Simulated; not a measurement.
# Pt(100) / 3 layers LiH / Pt(100): current against voltage, part 2 of 2

How much leaks through the barrier in Pt(100) / 3 layers LiH / Pt(100)?

unnamed code; plane-wave DFT, PBE+D3(BJ), PAW files; relaxation of a short slab with its lowest layers held; PAW set soft_1 (the session's first sound run).

So far. Step 2 (Relaxation of a short slab): The largest force component on a free atom ends at 0.018 eV/Å, under the tolerance of 0.03, after 8 steps.

**3. Current against voltage**

Bulk layers are now laid under and over the relaxed middle, so that the leads repeat exactly. The density is solved on a 7×7 mesh with one point along the slab's normal, since vacuum closes the cell; the transmission takes a finer 20×20 mesh, because tunnelling weighs small parts of the zone. The current is taken at 300 K, and the energy step of 0.036 eV resolves that Fermi function; the density is filled with the wider smearing of 0.1 eV, which the coarser mesh needs. The outer part of each lead acts as a reservoir.

This step: plane-wave DFT, PBE, PAW files; density and current solved under bias between two reservoirs (Landauer), middle relaxed in a short slab, bulk layers laid on; PAW set soft_1.

System of this step: Pt(100) / 3 layers LiH / Pt(100). The cell holds 31 atoms: 25 Pt, 3 H and 3 Li. Cell: a = 2.773 Å, b = 2.773 Å, c = 66.575 Å, α = 90.0°, β = 90.0°, γ = 90.0°. It derives from LiH and Pt. Regions: left lead, 13 atoms (13 Pt); barrier, 6 atoms (3 H and 3 Li); right lead, 12 atoms (12 Pt). Vacuum lies along c.

File input.yaml:

```yaml
crystal:
  lattice:
    - [2.7731313745, 0.0, 0.0]
    - [0.0, 2.7731313745, 0.0]
    - [0.0, 0.0, 66.5748025638]
  atoms:
    - { symbol: Pt, position: [0.0, 0.0, 0.1051448856] }
    - { symbol: Pt, position: [0.5, 0.5, 0.1345989722] }
    - { symbol: Pt, position: [0.0, 0.0, 0.1640530588] }
    - { symbol: Pt, position: [0.5, 0.5, 0.1935071454] }
    - { symbol: Pt, position: [0.0, 0.0, 0.222961232] }
    - { symbol: Pt, position: [0.5, 0.5, 0.2524153186] }
    - { symbol: Pt, position: [0.0, 0.0, 0.2818694052] }
    - { symbol: Pt, position: [0.5, 0.5, 0.3113234918] }
    - { symbol: Pt, position: [0.0, 0.0, 0.3407775784] }
    - { symbol: Pt, position: [0.5, 0.5, 0.370231665] }
    - { symbol: Pt, position: [0.0, 0.0, 0.3996857516] }
    - { symbol: Pt, position: [0.5, 0.5, 0.4293932063] }
    - { symbol: Pt, position: [0.0, 0.0, 0.4601766722] }
    - { symbol: H, position: [0.0, 0.0, 0.4854807962] }
    - { symbol: Li, position: [0.5, 0.5, 0.4849212854] }
    - { symbol: H, position: [0.5, 0.5, 0.514729347] }
    - { symbol: Li, position: [0.0, 0.0, 0.5148203753] }
    - { symbol: H, position: [0.0, 0.0, 0.5442106386] }
    - { symbol: Li, position: [0.5, 0.5, 0.5447107533] }
    - { symbol: Pt, position: [0.0, 0.0, 0.5695034407] }
    - { symbol: Pt, position: [0.5, 0.5, 0.6003142484] }
    - { symbol: Pt, position: [0.0, 0.0, 0.629768335] }
    - { symbol: Pt, position: [0.5, 0.5, 0.6592224216] }
    - { symbol: Pt, position: [0.0, 0.0, 0.6886765082] }
    - { symbol: Pt, position: [0.5, 0.5, 0.7181305948] }
    - { symbol: Pt, position: [0.0, 0.0, 0.7475846814] }
    - { symbol: Pt, position: [0.5, 0.5, 0.777038768] }
    - { symbol: Pt, position: [0.0, 0.0, 0.8064928546] }
    - { symbol: Pt, position: [0.5, 0.5, 0.8359469412] }
    - { symbol: Pt, position: [0.0, 0.0, 0.8654010278] }
    - { symbol: Pt, position: [0.5, 0.5, 0.8948551144] }
kpoints:
  mp_grid: { grid: [7, 7, 1] }
hamiltonian:
  xc: pbe
  pseudopotentials: { kind: paw, paw: { folder: soft_1 } }
scf:
  occupations: { method: fermi_dirac, width: 0.1 }
  max_iter: 80
output:
  current_voltage:
    leads: [[4, 6], [25, 27]]
    bias: [0.25, 0.5, 1.0]
    kmesh: [20, 20]
    de: 0.036
    electrode_ends: [12, 19]
  write_potential: true
  write_density: true
  volumetric_format: npy
  elf: true
```

The run is started by

```console
$ dft run input.yaml --threads 4 --pin off --max-ram 15360MiB --backend cpu --events-out ev --progress --plain --runs-dir out
```

Numbers of over 12 decimals in the logs are rounded to 6 here.

What it wrote:

```text
[...]
Crystal: 31 atoms, lattice volume = 511.977 Å³
Basis set: ecut = 420 eV, 10187 PW (Γ)
Bands: 278, of which v1, the nominal top of the filled ones, is band 231 counted from 1 (230 counted from 0)
Symmetry: 8 space group operations
[...]
k-points: 10 of 49
[...]
SCF iter   1: F=—  HF=-313798.484742 eV  |F-HF|=—  |Δ(HF+E_count)|=         —  Δρ=9.64e-2  dr2=1.44e3  ethr=3.10e-3  ⟨swp⟩=6.6  Hψ=10755  notcnv=0  defer=96
[...]
SCF iter  13: F=-313780.410713 eV  HF=-313780.410713 eV  |F-HF|=8.48e-8  |Δ(HF+E_count)|=   6.11e-9  Δρ=2.27e-6  dr2=9.22e-8  ethr=2.16e-11  ⟨swp⟩=13.7  Hψ=11045  notcnv=0
SCF 1 converged in 13 iterations: F = -313780.410713 eV  dr2 = 9.22e-8
[...]
bias +0 V, iteration  1: dr2 2.34e-1 eV, mean Fermi level 16.5300 eV
bias +0 V, iteration  2: dr2 6.48e-3 eV, mean Fermi level 16.5279 eV
bias +0 V, iteration  3: dr2 3.13e-3 eV, mean Fermi level 16.5308 eV
bias +0 V, iteration  4: dr2 2.50e-4 eV, mean Fermi level 16.5304 eV
bias +0 V, iteration  5: dr2 4.61e-5 eV, mean Fermi level 16.5311 eV
bias +0 V, iteration  6: dr2 7.61e-6 eV, mean Fermi level 16.5308 eV
bias +0 V, iteration  7: dr2 2.51e-6 eV, mean Fermi level 16.5310 eV
bias +0 V, iteration  8: dr2 2.69e-7 eV, mean Fermi level 16.5309 eV
bias +0 V, iteration  9: dr2 1.28e-7 eV, mean Fermi level 16.5309 eV
bias +0 V, iteration 10: dr2 1.23e-8 eV, mean Fermi level 16.5309 eV
bias +0.25 V, iteration  1: dr2 6.24e2 eV, mean Fermi level 16.5305 eV
bias +0.25 V, iteration  2: dr2 1.08e2 eV, mean Fermi level 16.5275 eV
bias +0.25 V, iteration  3: dr2 6.39e-1 eV, mean Fermi level 16.5277 eV
bias +0.25 V, iteration  4: dr2 1.23e-3 eV, mean Fermi level 16.5277 eV
bias +0.25 V, iteration  5: dr2 1.48e-4 eV, mean Fermi level 16.5275 eV
bias +0.25 V, iteration  6: dr2 1.71e-5 eV, mean Fermi level 16.5275 eV
bias +0.25 V, iteration  7: dr2 4.66e-6 eV, mean Fermi level 16.5275 eV
bias +0.25 V, iteration  8: dr2 8.76e-7 eV, mean Fermi level 16.5275 eV
bias +0.25 V, iteration  9: dr2 1.45e-7 eV, mean Fermi level 16.5275 eV
bias +0.25 V, iteration 10: dr2 3.16e-8 eV, mean Fermi level 16.5275 eV
bias +0.5 V, iteration  1: dr2 4.24e-4 eV, mean Fermi level 16.5243 eV
bias +0.5 V, iteration  2: dr2 5.05e-5 eV, mean Fermi level 16.5233 eV
bias +0.5 V, iteration  3: dr2 8.09e-6 eV, mean Fermi level 16.5236 eV
bias +0.5 V, iteration  4: dr2 3.03e-7 eV, mean Fermi level 16.5234 eV
bias +0.5 V, iteration  5: dr2 3.08e-7 eV, mean Fermi level 16.5235 eV
bias +0.5 V, iteration  6: dr2 3.46e-8 eV, mean Fermi level 16.5234 eV
bias +1 V, iteration  1: dr2 1.26e-2 eV, mean Fermi level 16.5176 eV
bias +1 V, iteration  2: dr2 3.93e-3 eV, mean Fermi level 16.5154 eV
bias +1 V, iteration  3: dr2 2.44e-3 eV, mean Fermi level 16.5164 eV
bias +1 V, iteration  4: dr2 1.53e-4 eV, mean Fermi level 16.5160 eV
bias +1 V, iteration  5: dr2 3.02e-5 eV, mean Fermi level 16.5162 eV
bias +1 V, iteration  6: dr2 8.07e-6 eV, mean Fermi level 16.5160 eV
bias +1 V, iteration  7: dr2 2.33e-6 eV, mean Fermi level 16.5161 eV
bias +1 V, iteration  8: dr2 2.13e-7 eV, mean Fermi level 16.5161 eV
bias +1 V, iteration  9: dr2 9.14e-8 eV, mean Fermi level 16.5161 eV
transmission: 330 of 3300 steps passed
transmission: 664 of 3300 steps passed
[...]
transmission: 3300 of 3300 steps passed
[...]
SCF converged after 13 iterations
Free energy (F): -313780.410713 eV
[...]
Internal energy: -313779.046512 eV  (E = F + TS)
E sigma→0 (E₀):  -313779.728612 eV
Entropy (-TS):   -1.364201 eV (-44.006 meV/atom)
Fermi energy:    16.524818 eV
[...]
--- Band table (eV; the first three rows and the last of 10) ---
  k-point 0: bands = [... 227 lower, 15.9283, 16.0025, 16.0656, 16.1676, 16.1853, 16.2284, 16.2869, 16.2869, ... 43 higher]
  k-point 1: bands = [... 227 lower, 15.7414, 15.7522, 15.8517, 15.9046, 15.9494, 16.0195, 16.0538, 16.1674, ... 43 higher]
  k-point 2: bands = [... 227 lower, 15.8823, 15.9947, 15.9974, 16.1357, 16.2392, 16.2533, 16.2856, 16.3434, ... 43 higher]
  k-point 9: bands = [... 227 lower, 16.8648, 16.8791, 17.1476, 17.1484, 17.4349, 17.4719, 18.1521, 18.2228, ... 43 higher]
--- Current–voltage curve ---
  leads      : [4, 6] from 7.00 to 26.61 and [25, 27] from 39.97 to 59.57 Å, reservoirs outside 19.48 and 47.10
  electrodes : end at 30.64 and 37.91 Å
  density    : 296 bands, filled at a thermal energy of 1.000e-1 eV; current at 300 K
  bias (V)   current (A)   every other point   every other energy   edges, levels   drop (V)   electrons moved   misfit (meV)   iterations
        +0      0.0000e0            0.0000e0             0.0000e0        0.0000e0     +0.000            0.00e0           41.6   10
     +0.25     3.2589e-6           3.3072e-6            3.2575e-6       2.5757e-8     +0.241           3.15e-3           41.4   10
      +0.5     6.5019e-6           6.5215e-6            6.5041e-6       1.5168e-7     +0.482           6.29e-3           40.9   6
        +1     1.2801e-5           1.2796e-5            1.2801e-5       1.3243e-8     +0.963           1.26e-2           40.2   9
  At 0 V the conductance is 1.3650e-5 S, 1.7750e14 S/m².
```

Wall time 29 min (4 threads of Arm Neoverse V1, shared host); peak memory 3.9 GiB; 83 min of CPU time.

This step gave:

```yaml
free_energy: -313780.4107 eV
energy_at_zero_smearing: -313779.7286 eV
fermi_energy: 16.52 eV
conductance_at_0_v: 1.77e14 S/m²
conductance_at_0_v_per_cell: 0.1762 G₀
current_at_0p25_v: 3.26e-6 A
voltage_drop_at_0p25_v: 0.2414 V
current_at_0p5_v: 6.50e-6 A
voltage_drop_at_0p5_v: 0.4823 V
current_at_1_v: 1.28e-5 A
voltage_drop_at_1_v: 0.9633 V
cell_area: 7.690 Å²
i_v_at_the_lowest_positive_bias_per_cell: 0.1682 G₀
```

Cell area 7.690 Å². The current through one cell, I by bias:

| bias (V) | current through one cell, I (μA) |
| --- | --- |
| 0.000 | 0 |
| 0.250 | 3.26 |
| 0.500 | 6.50 |
| 1.000 | 12.8 |

Curves for up to five of the biases; the window between the two Fermi levels is ±V/2. Transmission per spin, zone mean against energy, zero at the mean Fermi level; read off at these points:

| energy (eV) | 0 V | 0.25 V | 0.5 V | 1 V |
| --- | --- | --- | --- | --- |
| -0.792 | - | - | - | 0.0763 |
| -0.720 | - | - | - | 0.0786 |
| -0.648 | - | - | - | 0.0786 |
| -0.612 | - | - | - | 0.0863 |
| -0.540 | - | - | 0.112 | 0.0999 |
| -0.468 | - | - | 0.114 | 0.109 |
| -0.396 | - | 0.124 | 0.119 | 0.112 |
| -0.360 | - | 0.129 | 0.116 | 0.124 |
| -0.288 | 0.139 | 0.125 | 0.130 | 0.134 |
| -0.216 | 0.150 | 0.145 | 0.142 | 0.130 |
| -0.144 | 0.151 | 0.155 | 0.153 | 0.154 |
| -0.108 | 0.157 | 0.157 | 0.150 | 0.151 |
| -0.036 | 0.188 | 0.155 | 0.164 | 0.161 |
| 0.000 | 0.172 | 0.166 | 0.168 | 0.166 |
| 0.036 | 0.181 | 0.176 | 0.172 | 0.171 |
| 0.108 | 0.182 | 0.181 | 0.180 | 0.181 |
| 0.144 | 0.187 | 0.184 | 0.186 | 0.184 |
| 0.216 | 0.196 | 0.196 | 0.193 | 0.193 |
| 0.288 | 0.205 | 0.205 | 0.203 | 0.201 |
| 0.360 | - | 0.214 | 0.208 | 0.209 |
| 0.396 | - | 0.215 | 0.216 | 0.215 |
| 0.468 | - | - | 0.225 | 0.220 |
| 0.540 | - | - | 0.233 | 0.230 |
| 0.612 | - | - | - | 0.236 |
| 0.648 | - | - | - | 0.240 |
| 0.720 | - | - | - | 0.248 |
| 0.792 | - | - | - | 0.255 |

Open channels of the leads at 0 V, zone mean against energy, zero at the Fermi level:

| energy (eV) | channels left | channels right |
| --- | --- | --- |
| -0.288 | 2.32 | 2.34 |
| -0.252 | 2.35 | 2.35 |
| -0.216 | 2.39 | 2.43 |
| -0.180 | 2.44 | 2.44 |
| -0.144 | 2.35 | 2.35 |
| -0.108 | 2.32 | 2.32 |
| -0.072 | 2.26 | 2.26 |
| -0.036 | 2.02 | 2.02 |
| 0.000 | 1.90 | 1.90 |
| 0.036 | 1.81 | 1.81 |
| 0.072 | 1.67 | 1.67 |
| 0.108 | 1.58 | 1.58 |
| 0.144 | 1.49 | 1.49 |
| 0.180 | 1.35 | 1.35 |
| 0.216 | 1.34 | 1.34 |
| 0.252 | 1.31 | 1.31 |
| 0.288 | 1.16 | 1.16 |

The Hartree potential energy less that at 0 V, planar mean by z:

| z (Å) | 0.25 V (eV) | 0.5 V (eV) | 1 V (eV) |
| --- | --- | --- | --- |
| 0.0 | -0.00429 | -0.00659 | -0.0122 |
| 2.5 | 0.0528 | 0.107 | 0.214 |
| 5.0 | 0.108 | 0.217 | 0.432 |
| 7.5 | 0.121 | 0.242 | 0.484 |
| 10.0 | 0.121 | 0.242 | 0.483 |
| 12.5 | 0.120 | 0.240 | 0.481 |
| 15.0 | 0.119 | 0.238 | 0.476 |
| 17.5 | 0.116 | 0.231 | 0.462 |
| 20.0 | 0.116 | 0.231 | 0.461 |
| 22.5 | 0.119 | 0.236 | 0.471 |
| 25.0 | 0.118 | 0.235 | 0.470 |
| 27.5 | 0.115 | 0.229 | 0.456 |
| 30.0 | 0.118 | 0.236 | 0.469 |
| 32.5 | 0.0946 | 0.190 | 0.383 |
| 35.0 | -0.0399 | -0.0761 | -0.141 |
| 37.5 | -0.123 | -0.247 | -0.496 |
| 40.0 | -0.125 | -0.250 | -0.505 |
| 42.5 | -0.124 | -0.248 | -0.497 |
| 45.0 | -0.123 | -0.246 | -0.492 |
| 47.5 | -0.125 | -0.250 | -0.500 |
| 50.0 | -0.126 | -0.252 | -0.504 |
| 52.5 | -0.125 | -0.250 | -0.501 |
| 55.0 | -0.127 | -0.254 | -0.509 |
| 57.5 | -0.128 | -0.257 | -0.514 |
| 60.0 | -0.128 | -0.257 | -0.515 |
| 62.5 | -0.0970 | -0.192 | -0.381 |
| 65.0 | -0.0402 | -0.0782 | -0.155 |

Valence density in the ca plane at fractional y = 0.000, with atoms of Pt and H and Li within 0.2 Å of it. It is the smooth field of the valence electrons, not physical close to the nuclei.

Ten even steps from '0' (0 e/Å³) to '9' (11 e/Å³), each cell a mean:
```
10000003785100000037851000000230000000378510
00000001342000000013420000000000000000134200
00000000000000000000000000000000000000000000
00000000000000000000000000000000000000000000
00000000000000000000000000000000000000000000
00000000221000000002210000000000000000022100
10000002663000000026641000000110000000266410
20000014996100000048961010000461000100499610
```
Columns run along c (16.0 Å, from fractional 0.35 to 0.59 of the cell), rows up along a (2.8 Å). Atoms in or near the plane, at fractional coordinates: Pt at (0.40, 0.00), Pt at (0.46, 0.00), H at (0.49, 0.00), Li at (0.51, 0.00), H at (0.54, 0.00), Pt at (0.57, 0.00).

Electrostatic potential energy in the ca plane at fractional y = 0.000, with atoms of Pt and H and Li within 0.2 Å of it. With pseudopotentials it is smooth inside the atoms' cores, unlike the true potential.

Ten even steps from '0' (-54 eV) to '9' (19 eV), each cell a mean:
```
99510027768997558997686100279999961002799999
99842268999998779999998422589999984225899999
99987789999999999999999877899999998778999999
99999999999999999999999999999999999999999999
99998899999999999999999988999999999889999999
99864479999999889999998644799999986447999999
99620048879997668998886200389999972003899999
99500027647986447996475000179999951001799999
```
Columns run along c (16.0 Å, from fractional 0.44 to 0.68 of the cell; values clipped at the 3rd and 97th percentile), rows up along a (2.8 Å). Atoms in or near the plane, at fractional coordinates: Pt at (0.46, 0.00), H at (0.49, 0.00), Li at (0.51, 0.00), H at (0.54, 0.00), Pt at (0.57, 0.00), Pt at (0.63, 0.00).

ELF in the ca plane at fractional y = 0.000, with atoms of Pt and H and Li within 0.2 Å of it. It is the smooth field of the valence electrons, not physical close to the nuclei.

Ten even steps from '0' (0.36 × 1e-1) to '9' (9.91 × 1e-1), each cell a mean:
```
11123555531111125555369981077118996345552111
11122444322111224444348851000015885344442211
22222233222222222233234320000002343233222222
22222222222222222222221100011000112222222222
22222222222222222222222210000001222222222222
11122344322112223443246641000014664234432221
11123455431111125554359971044017996345552111
10124555531111125554379982199218997345552111
```
Columns run along c (16.0 Å, from fractional 0.37 to 0.61 of the cell), rows up along a (2.8 Å). Atoms in or near the plane, at fractional coordinates: Pt at (0.40, 0.00), Pt at (0.46, 0.00), H at (0.49, 0.00), Li at (0.51, 0.00), H at (0.54, 0.00), Pt at (0.57, 0.00).

The biased cycles converged, and the potential of a lead differs from one period to the next by at most 42 meV, within some hundredths of an eV as wanted.

By hand: at 1 V the transmission averages 0.165 per spin between −V/2 and V/2, so I ≈ G0 T V = 7.748×10⁻⁵ S × 0.165 × 1 V = 1.3e-5 A, against 1.3e-5 A from the program's sum.

**4. Slope of the curve**

This step: plane-wave DFT, PBE, PAW files; density and current solved under bias between two reservoirs (Landauer), differences of the sweep; PAW set soft_1.

The dI/dV by differences by bias:

| bias (V) | dI/dV by differences (G0 a cell) |
| --- | --- |
| 0.125 | 0.168 |
| 0.375 | 0.167 |
| 0.750 | 0.163 |

**5. Outcome**

| Item | Value |
| --- | --- |
| conductance at 0 V | 1.8e14 S/m² |
| current density at 0.25 V | 4.24e13 A/m² |
| current density at 0.5 V | 8.45e13 A/m² |
| current density at 1 V | 1.66e14 A/m² |
| voltage drop at 1 V | 0.963 V |

In words: The junction passes 1.7e14 A/m² at 1 V and has a conductance of 1.8e14 S/m² at 0 V. With 0.18 G0 per surface cell the junction lies between tunnelling and contact. 96.3 % of the bias falls between the cuts in the two leads at 1 V, the rest at the reservoirs. I/V changes by a factor of 0.98 from 0.25 to 1 V: the curve is close to ohmic. On every other k-point the current differs by up to 1.5 % (at 0.25 V), a sign, though no proof, that the mesh serves. So thin a layer is no tunnel barrier yet. Spin-orbit coupling is left out, which matters for Pt. The LiH is strained by -3.9 % in plane.

[Logs are printed without paths, hosts, clocks, repeated set-up lines and the standing remarks that a program may print on its own settings, such as how far it seeks lower states.]

[Hosts, paths, dates, database ids (printed as entryN), source tags and the programs' standing remarks are cut or masked in the printed files.]
